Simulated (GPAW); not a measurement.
Records of electronic-structure calculations.

### 1T-TaSe2 monolayer: work function by functional and basis

The cell holds 3 atoms: 2 Se and 1 Ta. Its edges and angles: a = 3.504 Å, b = 3.504 Å, c = 19.305 Å, α = 90.0°, β = 90.0°, γ = 120.0°. Vacuum lies along c.

```xyz
3
Lattice="3.5040 0.0000 0.0000 -1.7520 3.0346 0.0000 0.0000 0.0000 19.3049" Properties=species:S:1:pos:R:3
Se    1.7520    1.0115    8.0000
Ta    0.0000    0.0000    9.6524
Se    0.0000    2.0231   11.3049
```

```
method                              : GPAW, PAW setups; slab in vacuum (and 2 further levels or steps)
program                             : GPAW 26.7.0
settings of one run                 : mode pw, cutoff 400 eV, PBE, k mesh (9, 9), fermi-dirac smearing, smearing width 0.05 eV, nbands 160, dipole on, probe 5.8 Å, vac 8 Å
cost                                : 10 runs, 5.4 min in all on 1 thread of INTEL XEON PLATINUM 8581C at 2.10GHz (Emerald Rapids), shared host (the runs of this entry)
notes                               : The cell holds an odd number of electrons, so without spin polarisation it must come out metallic and without a moment, whatever its true state. The layer’s cell and atoms come from the relaxation; spin-orbit coupling and temperature are left out.
work function, upper and lower face : 4.738 and 4.728 eV
dipole along the normal             : -4.6e-4 e Å
```

With plane waves and PBE the work function is 4.74 eV on the upper face and 4.73 eV on the lower. Over the sound runs of the table the upper face's work function spans 4.636 (revPBE) to 5.066 eV (vdW-DF2).

[Logs are printed without paths, hosts, clocks, repeated set-up lines and the standing remarks that a program may print on its own settings, such as how far it seeks lower states.]

[Hosts, paths, dates, database ids (printed as entryN), source tags and the programs' standing remarks are cut or masked in the printed files.]
